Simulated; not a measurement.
# Phonon-limited resistivity of YSn3 (Pm-3m), part 2 of 3

Aim: how strongly do electrons couple to phonons in YSn3 (Pm-3m), and what resistivity does that give?

DFT PBEsol, scalar-relativistic, plane waves, PAW.

So far. Step 2 (Relaxing cell and atoms): The largest force is now zero by symmetry and the largest stress component 0.0090 GPa, small enough for phonons. The relaxed cell has a = 4.649 Å (conventional setting).

## (3) Phonons by linear response: q 2×2×2, k 4×4×4

Before any scattering is computed, the phonons show whether the structure is a minimum.

The input, input.yaml:

```yaml
crystal:
  lattice:
    - [4.6494529631, 0.0, 0.0]
    - [0.0, 4.6494529631, 0.0]
    - [0.0, 0.0, 4.6494529631]
  atoms:
    - { symbol: "Y", position: [0.0, 0.0, 0.0] }
    - { symbol: Sn, position: [0.0, 0.5, 0.5] }
    - { symbol: Sn, position: [0.5, 0.0, 0.5] }
    - { symbol: Sn, position: [0.5, 0.5, 0.0] }
kpoints:
  mp_grid: { grid: [4, 4, 4] }
hamiltonian:
  xc: pbesol
scf:
  occupations: { method: methfessel_paxton, width: 0.2 }
output:
  eigenvalues: true
phonons:
  method: dfpt
  qmesh: [2, 2, 2]
  temperatures: { t_max: 1000, t_step: 50 }
  qpath:
    path:
      - [[0.0, 0.0, 0.0], [0.0, 0.5, 0.0], [0.5, 0.5, 0.0], [0.0, 0.0, 0.0], [0.5, 0.5, 0.5], [0.0, 0.5, 0.0]]
      - [[0.5, 0.5, 0.5], [0.5, 0.5, 0.0]]
    npoints: 10
```

On the command line:

```
dft run input.yaml --threads 8 --pin off --max-ram 16384MiB --backend cpu --events-out ev --progress --plain --runs-dir out
```

Numbers of over 12 decimals in the logs are rounded to 6 here.

The log of the run:

```text
[...]
Crystal: 4 atoms, lattice volume = 100.509 Å³
Basis set: ecut = 420 eV, 1935 PW (Γ), exchange–correlation on 64×64×64 points (8 copies of the dense FFT grid, shifted against one another)
Bands: 32, of which v1, the nominal top of the filled ones, is band 27 counted from 1 (26 counted from 0)
Symmetry: 48 space group operations
k-points: 10 of 64
[...]
SCF iter   1: F=—  HF=-21646.369604 eV  |F-HF|=—  |Δ(HF+E_count)|=         —  Δρ=2.97e-3  dr2=7.70e-3  ethr=1.77e-3  ⟨swp⟩=5.4  Hψ=1222  notcnv=0
[...]
SCF iter   9: F=-21646.366611 eV  HF=-21646.366611 eV  |F-HF|=0.00e0  |Δ(HF+E_count)|=  1.09e-11  S|Δr|=    0.00e0  Δρ=3.64e-8  dr2=1.69e-12  ethr=1.00e-12  ⟨swp⟩=7.7  Hψ=1440  notcnv=0
SCF 1 converged in 9 iterations: F = -21646.366611 eV  dr2 = 1.69e-12
[...]
phonons: the bands overlap, so this run is a metal and interpolates without the dipole-dipole term. If the crystal is really an insulator or semiconductor, its LO-TO splitting is missing
NSCF: frozen V_eff on 10 k-points
[...]
DFPT response loops at q = (0, 0, 0) (fractional): preconditioner auto → Kerker (q_TF=auto, 2.452 Å⁻¹) (partly filled bands, converged f_vac=0.000); β = 1.00, the filter's whole step (`scf.mixing.beta` (0.50) is not read by the response loops under this deck's `scf.mixing.preconditioner`; to damp them name `kerker` or `kerker_dos`, under which they read `scf.mixing.beta`, and type it under 1.00, their step now; both keys bind the ground state too); Broyden in place of MSR1
[...]
SCF converged after 9 iterations
Stability not checked: this state was not tested for a lower state beside it, because cold or Methfessel-Paxton smearing, or corrected tetrahedra, fill the levels in a way that the test cannot read (fill_not_monotonic; see scf.lower_state_search)
Free energy (F): -21646.366611 eV
[...]
Internal energy: -21646.355054 eV  (E = F + TS)
E sigma→0 (E₀):  -21646.363722 eV
Entropy (-TS):   -0.011557 eV (-2.889 meV/atom)
Fermi energy:    12.385106 eV
Step filling:    the computed levels leave a gap of 0.0517 eV = 0.3 smearing widths at the electron count; against every level under it full and every level over it empty, smearing changes F+E_penalty+E_count by -5.479 meV and its σ→0 estimate by -2.590 meV
[...]
--- Band table (eV; the first three rows and the last of 10) ---
  k-point 0: bands = [... 23 lower, 9.1809, 9.1809, 13.6228, 13.6228, 13.6228, 13.6541, 14.2333, 14.2333, ... 1 higher]
  k-point 1: bands = [... 23 lower, 9.3402, 10.5746, 11.5685, 12.4176, 12.4176, 13.6904, 14.3876, 15.0602, ... 1 higher]
  k-point 2: bands = [... 23 lower, 9.5021, 10.2461, 11.9895, 11.9895, 12.3659, 12.9654, 13.7629, 14.7483, ... 1 higher]
  k-point 9: bands = [... 23 lower, 8.5813, 8.5813, 8.5813, 13.0626, 14.7554, 14.7554, 15.6162, 15.6162, ... 1 higher]
--- Phonons (Γ-DFPT): 3 representative perturbations + reference (Σ response iterations 9) ---
  ASR residual: 1.200e-5 → 0.000e0 eV/Å²; symmetrization residual: 6.127e-6 eV/Å²
  ASR residual per site (eV/Å²): 8.46e-6 1.20e-5 1.20e-5 1.20e-5
  Γ frequencies (cm⁻¹): 0.00 0.00 0.00 71.80 71.80 71.80 98.47 98.47 98.47 151.58 151.58 151.58
--- Phonons (arbitrary-q DFPT): 4 irreducible q on the 2×2×2 mesh ---
  q = [0.0000, 0.0000, 0.0000] (star 1, of the zone-centre solve; hermiticity 2.86e-6, symmetrization 1.83e-11): -0.00 0.00 0.00 71.80 71.80 71.80 98.47 98.47 98.47 151.58 151.58 151.58
  q = [0.0000, 0.0000, -0.5000] (star 3, 7 solved perturbations in 171 linear systems a pass and spin channel, the states on 27 of 64 k-point pairs; hermiticity 3.28e-6, symmetrization 1.90e-8): 42.19 57.29 57.29 58.34 58.34 94.28 95.31 106.97 106.97 119.54 128.92 128.92
[...]
sum rule: each row above includes the acoustic sum rule's correction from the zone centre's row sums; it moved no ω² by more than (0.17 cm⁻¹)²
  mesh force constants: q→R imaginary residual 2.41e-17; ASR residual 1.200e-5 → 0.000e0 eV/Å²; symmetrization residual 7.105e-15 eV/Å²
  interpolated dispersion: 62 rows × 12 modes
  density of states and harmonic sums: on the 14×14×14 q-mesh, interpolated from the force constants of a 2×2×2 supercell (no non-analytic term)
  largest difference from the sums on the solved wave vectors: F 1.00e-1 eV, S 1.32e-4 and C_V 3.22e-5 eV/K
  zero-point energy: 0.064715 eV/cell   skipped modes (ω ≤ 0): 3   left out of the sums: 9.11e-5 of the cell's modes: C_V's classical limit lies that fraction below 3 k_B per atom; for a crystal, a wire or a layer, F and S can be off by more, and a phonons.interpolated_qmesh denser along its periods is the remedy for the sampling
```

It took 23 s on 8 threads of Arm Neoverse V2, shared host; peak memory 0.76 GiB.

In the SCF lines HF is the Harris–Foulkes energy and dr2 the Hartree energy of the density residual, in eV; the loop may stop once dr2 is under the threshold and the program's other checks hold. Hψ counts applications of the Hamiltonian.

Numbers from this step:

```yaml
zero_point_energy: 0.06472 eV/cell
share_of_imaginary_modes_in_the_plain_interpolation_between_solved_wavevectors: 0
highest_frequency_solved_or_plainly_interpolated: 153.7 cm⁻¹
debye_temperature_second_moment: 176 K
```

Solved on the 2×2×2 mesh alone; all other wavevectors are interpolated. Phonon branches along the path, in cm⁻¹:

| point | branch 1 | branch 2 | branch 3 | branch 4 | branch 9 | branch 10 | branch 11 | branch 12 |
| --- | --- | --- | --- | --- | --- | --- | --- | --- |
| Γ | 0 | 0 | 0 | 72 | 98 | 152 | 152 | 152 |
| halfway | 30 | 30 | 54 | 68 | 99 | 138 | 143 | 143 |
| X | 42 | 57 | 57 | 58 | 107 | 120 | 129 | 129 |
| halfway | 28 | 47 | 48 | 68 | 117 | 118 | 123 | 135 |
| M | 25 | 25 | 39 | 80 | 117 | 118 | 137 | 137 |
| halfway | 14 | 46 | 54 | 68 | 109 | 130 | 134 | 141 |
| Γ | 0 | 0 | 0 | 72 | 98 | 152 | 152 | 152 |
| halfway | 26 | 26 | 58 | 58 | 106 | 122 | 142 | 142 |
| R | 23 | 23 | 23 | 50 | 120 | 154 | 154 | 154 |
| halfway | 28 | 33 | 52 | 63 | 116 | 133 | 137 | 143 |
| X | 42 | 57 | 57 | 58 | 107 | 120 | 129 | 129 |
| jump to R | 23 | 23 | 23 | 50 | 120 | 154 | 154 | 154 |
| halfway | 26 | 26 | 45 | 53 | 120 | 140 | 147 | 147 |
| M | 25 | 25 | 39 | 80 | 117 | 118 | 137 | 137 |

Lowest modes at the softest wavevector of the mesh. The modes at q = (0.500, 0.500, 0.500) (shares of kinetic energy by element, %):

| mode | frequency (cm⁻¹) | Y % | Sn % |
| --- | --- | --- | --- |
| 1 | 22.6 | 55 | 45 |
| 2 | 22.6 | 55 | 45 |
| 3 | 22.6 | 55 | 45 |
| 4 | 50.1 | 0 | 100 |
| 5 | 50.1 | 0 | 100 |
| 6 | 79.0 | 0 | 100 |

Displacements in mode 1 (22.6 cm⁻¹), the largest set to 1, in the home cell:
```
Y1   1.00 -0.75  0.08
Sn2  0.00  0.05 -0.42
Sn3  0.05  0.00  0.56
Sn4 -0.42  0.56  0.00
```

Displacements in mode 6 (79.0 cm⁻¹), the largest set to 1, in the home cell:
```
Y1   0.00  0.00  0.00
Sn2  0.00  0.23 -0.63
Sn3 -0.23  0.00 -1.00
Sn4  0.63  1.00  0.00
```

Among the solved wavevectors the lowest mode, translations apart, is 22.6 cm⁻¹, so these are real on this k mesh.

## (4) Resistivity: q 2×2×2, k 4×4×4, scattering 8×8×8

The cheapest meshes give a first estimate and the cost of a run.

input.yaml, as its differences from that of step 3:

```diff
@@ -27 +27,6 @@
     npoints: 10
+  electrical_resistivity:
+    mesh: [8, 8, 8]
+    temperatures: [20.0, 50.0, 80.0, 100.0, 150.0, 200.0, 273.0, 300.0, 400.0, 500.0, 600.0, 800.0]
+  superconductivity: { mesh: [8, 8, 8], eliashberg_equations: false }
+  electron_occupations: "off"
```

The log of the run:

```text
[...]
Crystal: 4 atoms, lattice volume = 100.509 Å³
Basis set: ecut = 420 eV, 1935 PW (Γ), exchange–correlation on 64×64×64 points (8 copies of the dense FFT grid, shifted against one another)
Bands: 32, of which v1, the nominal top of the filled ones, is band 27 counted from 1 (26 counted from 0)
Symmetry: 48 space group operations
k-points: 10 of 64
[...]
SCF iter   1: F=—  HF=-21646.369604 eV  |F-HF|=—  |Δ(HF+E_count)|=         —  Δρ=2.97e-3  dr2=7.70e-3  ethr=1.77e-3  ⟨swp⟩=5.4  Hψ=1222  notcnv=0
[...]
SCF iter   9: F=-21646.366611 eV  HF=-21646.366611 eV  |F-HF|=0.00e0  |Δ(HF+E_count)|=  1.09e-11  S|Δr|=    0.00e0  Δρ=3.64e-8  dr2=1.69e-12  ethr=1.00e-12  ⟨swp⟩=7.7  Hψ=1440  notcnv=0
SCF 1 converged in 9 iterations: F = -21646.366611 eV  dr2 = 1.69e-12
[...]
SCF iter   1: F=—  HF=-21646.369604 eV  |F-HF|=—  |Δ(HF+E_count)|=         —  Δρ=2.97e-3  dr2=7.70e-3  ethr=1.77e-3  ⟨swp⟩=5.4  Hψ=1222  notcnv=0
[...]
SCF iter   9: F=-21646.366611 eV  HF=-21646.366611 eV  |F-HF|=7.28e-12  |Δ(HF+E_count)|=  1.46e-11  S|Δr|=    0.00e0  Δρ=3.63e-8  dr2=1.67e-12  ethr=1.00e-12  ⟨swp⟩=3.1  Hψ=690  notcnv=0
SCF 2 converged in 9 iterations: F = -21646.366611 eV  dr2 = 1.67e-12
[...]
SCF converged after 9 iterations
[...]
Free energy (F): -21646.366611 eV
[...]
Internal energy: -21646.355054 eV  (E = F + TS)
E sigma→0 (E₀):  -21646.363722 eV
Entropy (-TS):   -0.011557 eV (-2.889 meV/atom)
Fermi energy:    12.385106 eV
[...]
--- Band table (eV; the first three rows and the last of 10) ---
  k-point 0: bands = [... 23 lower, 9.1809, 9.1809, 13.6228, 13.6228, 13.6228, 13.6541, 14.2333, 14.2333, ... 1 higher]
  k-point 1: bands = [... 23 lower, 9.3402, 10.5746, 11.5685, 12.4176, 12.4176, 13.6904, 14.3876, 15.0602, ... 1 higher]
  k-point 2: bands = [... 23 lower, 9.5021, 10.2461, 11.9895, 11.9895, 12.3659, 12.9654, 13.7629, 14.7483, ... 1 higher]
  k-point 9: bands = [... 23 lower, 8.5813, 8.5813, 8.5813, 13.0626, 14.7554, 14.7554, 15.6162, 15.6162, ... 1 higher]
[...]
ASR residual: 1.905e-5 → 0.000e0 eV/Å²; symmetrization residual: 3.894e-7 eV/Å²
  ASR residual per site (eV/Å²): 4.56e-6 1.91e-5 1.91e-5 1.91e-5
[...]
--- Phonons (arbitrary-q DFPT): 4 irreducible q on the 2×2×2 mesh ---
[...]
interpolated dispersion: 62 rows × 12 modes
[...]
--- Electrical resistivity: potentials and phonons of a 2×2×2 supercell ---
  scattering by harmonic phonons alone, with no dipole-dipole term; scattering by other electrons, impurities, surfaces and spin disorder is left out, and so is spin–orbit coupling
  the resistivity is that of a variational response, whose dependence on the energy is improved iteratively
  at the Fermi level of each mesh (of a tensor a third of its trace):
           mesh   spin    states/(eV spin)  plasma energy (eV)         λ      λ_tr    ħω_log (meV)
          8×8×8                     1.0244              7.0380    1.6140    1.8590           4.826
          4×4×4                    27.1408              7.3291    3.5507   64.2016           2.595
  resistivity on the deck's mesh, µΩ·cm:
     T (K)       trace/3  mesh converged            xx            yy            zz    lowest order   relaxation time
     20.00      1.6086e0              no      1.6086e0      1.6086e0      1.6086e0        2.0794e0          1.4530e0
     50.00      6.4131e0              no      6.4131e0      6.4131e0      6.4131e0        7.2631e0          5.7795e0
     80.00      1.1209e1              no      1.1209e1      1.1209e1      1.1209e1        1.2226e1          1.0138e1
    100.00      1.4275e1              no      1.4275e1      1.4275e1      1.4275e1        1.5420e1          1.2920e1
    150.00      2.1783e1              no      2.1783e1      2.1783e1      2.1783e1        2.3187e1          1.9734e1
    200.00      2.9097e1              no      2.9097e1      2.9097e1      2.9097e1        3.0787e1          2.6358e1
    273.00      3.9589e1              no      3.9589e1      3.9589e1      3.9589e1        4.1754e1          3.5864e1
    300.00      4.3430e1              no      4.3430e1      4.3430e1      4.3430e1        4.5793e1          3.9336e1
    400.00      5.7704e1              no      5.7704e1      5.7704e1      5.7704e1        6.0756e1          5.2285e1
    500.00      7.2041e1              no      7.2041e1      7.2041e1      7.2041e1        7.5800e1          6.5321e1
    600.00      8.6493e1              no      8.6493e1      8.6493e1      8.6493e1        9.0962e1          7.8501e1
    800.00      1.1544e2              no      1.1544e2      1.1544e2      1.1544e2        1.2167e2          1.0491e2
  mean free path at 20 K (of a tensor a third of its trace): 81.8 nm by what each carries, 63.6 by the Fermi surface alone
  Hall coefficient in a weak field at 20 K (a third of the trace): 8.118e-11 m³/C (how far it moves between the two finest meshes is not known); by each state's relaxation time: 7.389e-11 m³/C; by a constant relaxation time: 2.384e-11 m³/C
[...]
the resistivity times a path that all electrons share, by the Fermi surface of the deck's mesh alone (a third of the trace): 1.024e-15 Ω·m²
  not converged in the mesh (λ; λ_tr; the resistivity at 20 K by 12.11 %; the resistivity at 50 K by 17.23 %; the resistivity at 80 K by 13.70 %; the resistivity at 100 K by 11.04 %; the resistivity at 150 K by 10.29 %; the resistivity at 200 K by 8.91 %; the resistivity at 273 K by 6.93 %; the resistivity at 300 K by 7.00 %; the resistivity at 400 K by 6.52 %; the resistivity at 500 K by 6.30 %; the resistivity at 6 [...]
  vibrations of 8 cells: unjudged by the run; compare a larger repeat
  the changes of the potential over all sites missed a rigid shift's by 0.00 % (the site terms' by 0.05 %)
  between the force constants' wavevectors the phonons are obtained by Fourier interpolation alone: phonons.electron_occupations is off
--- Superconductivity: potentials and phonons of a 2×2×2 supercell ---
  pairing by harmonic phonons, in the closed forms alone; spin fluctuations are left out, and so is spin–orbit coupling
           mesh         λ    ħω_log (meV)  μ* declared at (meV)
          8×8×8    1.6140           4.826                7.495
          4×4×4    3.5507           2.595                4.278
  λ by the species' shares of the modes' patterns: Y 0.6720, Sn 0.9419
  transition temperature on the deck's mesh (K), isotropic and anisotropic, restricted to the Fermi surface (FSR) and over the full bandwidth (FBW), and the last with the density of states resolved in a narrower window:
        μ*   McMillan   Allen–Dynes      iso. FSR      iso. FBW    aniso. FSR    aniso. FBW  narrow window
      0.08      7.195         8.520             -             -             -             -              -
      0.10      6.824         7.954             -             -             -             -              -
      0.12      6.452         7.419             -             -             -             -              -
      0.13      6.267         7.162             -             -             -             -              -
      0.14      6.081         6.910             -             -             -             -              -
      0.16      5.709         6.423             -             -             -             -              -
      0.20      4.971         5.499             -             -             -             -              -
  not judged without the Eliashberg equations: between neighbouring meshes, the two finest first, λ moves by 120.00 %
  vibrations of 8 cells: unjudged by the run; compare a larger repeat
[...]
```

The job ended after 40 s (8 threads; peak memory 1.4 GiB; 4.5 min of CPU time).

This step gave:

* resistivity at 300 K: 43.43 μΩ cm
* coupling constant λ: 1.614
* density of states at the Fermi level: 1.024 states/eV a spin and cell
* log mean phonon energy ħω_log: 4.826 meV
* transport coupling constant λ_tr: 1.859, 1.859, 1.859 (xx, yy, zz)
* Drude plasma energy: 7.038, 7.038, 7.038 eV (xx, yy, zz)
* resistivity times mean free path: 10.24, 10.24, 10.24 × 10⁻¹⁶ Ω m² (xx, yy, zz)
* second-moment phonon energy ħω₂: 7.495 meV

Phonon-limited, linearised Boltzmann equation on a 8x8x8 mesh. The resistivity, along x by temperature:

| temperature (K) | resistivity, along x (μΩ cm) |
| --- | --- |
| 20 | 1.61 |
| 50 | 6.41 |
| 80 | 11.2 |
| 100 | 14.3 |
| 150 | 21.8 |
| 200 | 29.1 |
| 273 | 39.6 |
| 300 | 43.4 |
| 400 | 57.7 |
| 500 | 72.0 |
| 600 | 86.5 |
| 800 | 115 |

By its own test the run is not converged in the mesh. λ = 1.61 and 43.4 μΩ cm at 300 K. The run's own test puts 7 % between its two finest meshes on the component of the resistivity at 300 K that moves most, so it is not converged. By the run's own test λ moves by 120 % between its two finest scattering meshes.

## (5) Coupling and resistivity: q 2×2×2, k 6×6×6, scattering 8×8×8

The next rung changes the k mesh of the density and its response; the phonon self-energy between the q points, now taken in.

input.yaml, as its differences from that of step 4:

```diff
@@ -11,3 +11,3 @@
 kpoints:
-  mp_grid: { grid: [4, 4, 4] }
+  mp_grid: { grid: [6, 6, 6] }
 hamiltonian:
@@ -30,3 +30,2 @@
     temperatures: [20.0, 50.0, 80.0, 100.0, 150.0, 200.0, 273.0, 300.0, 400.0, 500.0, 600.0, 800.0]
-  superconductivity: { mesh: [8, 8, 8], eliashberg_equations: false }
-  electron_occupations: "off"
+  superconductivity: { mesh: [8, 8, 8] }
```

The log of the run:

```text
[...]
Crystal: 4 atoms, lattice volume = 100.509 Å³
Basis set: ecut = 420 eV, 1935 PW (Γ), exchange–correlation on 64×64×64 points (8 copies of the dense FFT grid, shifted against one another)
Bands: 32, of which v1, the nominal top of the filled ones, is band 27 counted from 1 (26 counted from 0)
Symmetry: 48 space group operations
k-points: 20 of 216
[...]
gaps at the Fermi level over the full bandwidth under μ* = 0.1, 1.434 K: 0.535 to 1.141 meV
[...]
not converged in the mesh (λ, the transition temperature): between neighbouring meshes, the two finest first, λ moves by 17.49 % and the anisotropic transition temperature over the full bandwidth at μ* = 0.13 by 78.28 %; converged means that the two finest part by at most 2.00 % and 5.00 %
  vibrations of 8 cells: unjudged by the run; compare a larger repeat
[...]
[key lines of the parts left out:]
SCF converged after 9 iterations
Free energy (F): -21646.411641 eV
Fermi energy:    12.333567 eV
```

The job ended after 2.2 min (8 threads; peak memory 3.9 GiB; 16 min of CPU time).

Numbers from this step:

```
zero point energy                                 : 0.06561 eV/cell
highest frequency, solved or plainly interpolated : 151 cm⁻¹
resistivity at 300 K                              : 23.23 μΩ cm
coupling constant λ                               : 0.9064
density of states at the Fermi level              : 1.025 states/eV a spin and cell
log mean phonon energy ħω_log                     : 8.367 meV
transport coupling constant λ_tr                  : 0.9637, 0.9637, 0.9637 (xx, yy, zz)
Drude plasma energy                               : 7.028, 7.028, 7.028 eV (xx, yy, zz)
resistivity times mean free path                  : 10.25, 10.25, 10.25 × 10⁻¹⁶ Ω m² (xx, yy, zz)
second-moment phonon energy ħω₂                   : 9.964 meV
```

The run reports squared frequencies that differ by up to 94 % between the solve mesh and the fine mesh. By its own test the run is not converged in the mesh. λ = 0.906 and 23.2 μΩ cm at 300 K, against 1.61 and 43.4 in the run with q 2×2×2, k 4×4×4, scattering 8×8×8 (-43.8 % and -46.5 %). By the run's own test λ moves by 17 % between its two finest scattering meshes.

[end of part 2 of 3]

[Logs are printed without paths, hosts, clocks, repeated set-up lines and the standing remarks that a program may print on its own settings, such as how far it seeks lower states.]

[Hosts, paths, dates, database ids (printed as entryN), source tags and the programs' standing remarks are cut or masked in the printed files.]
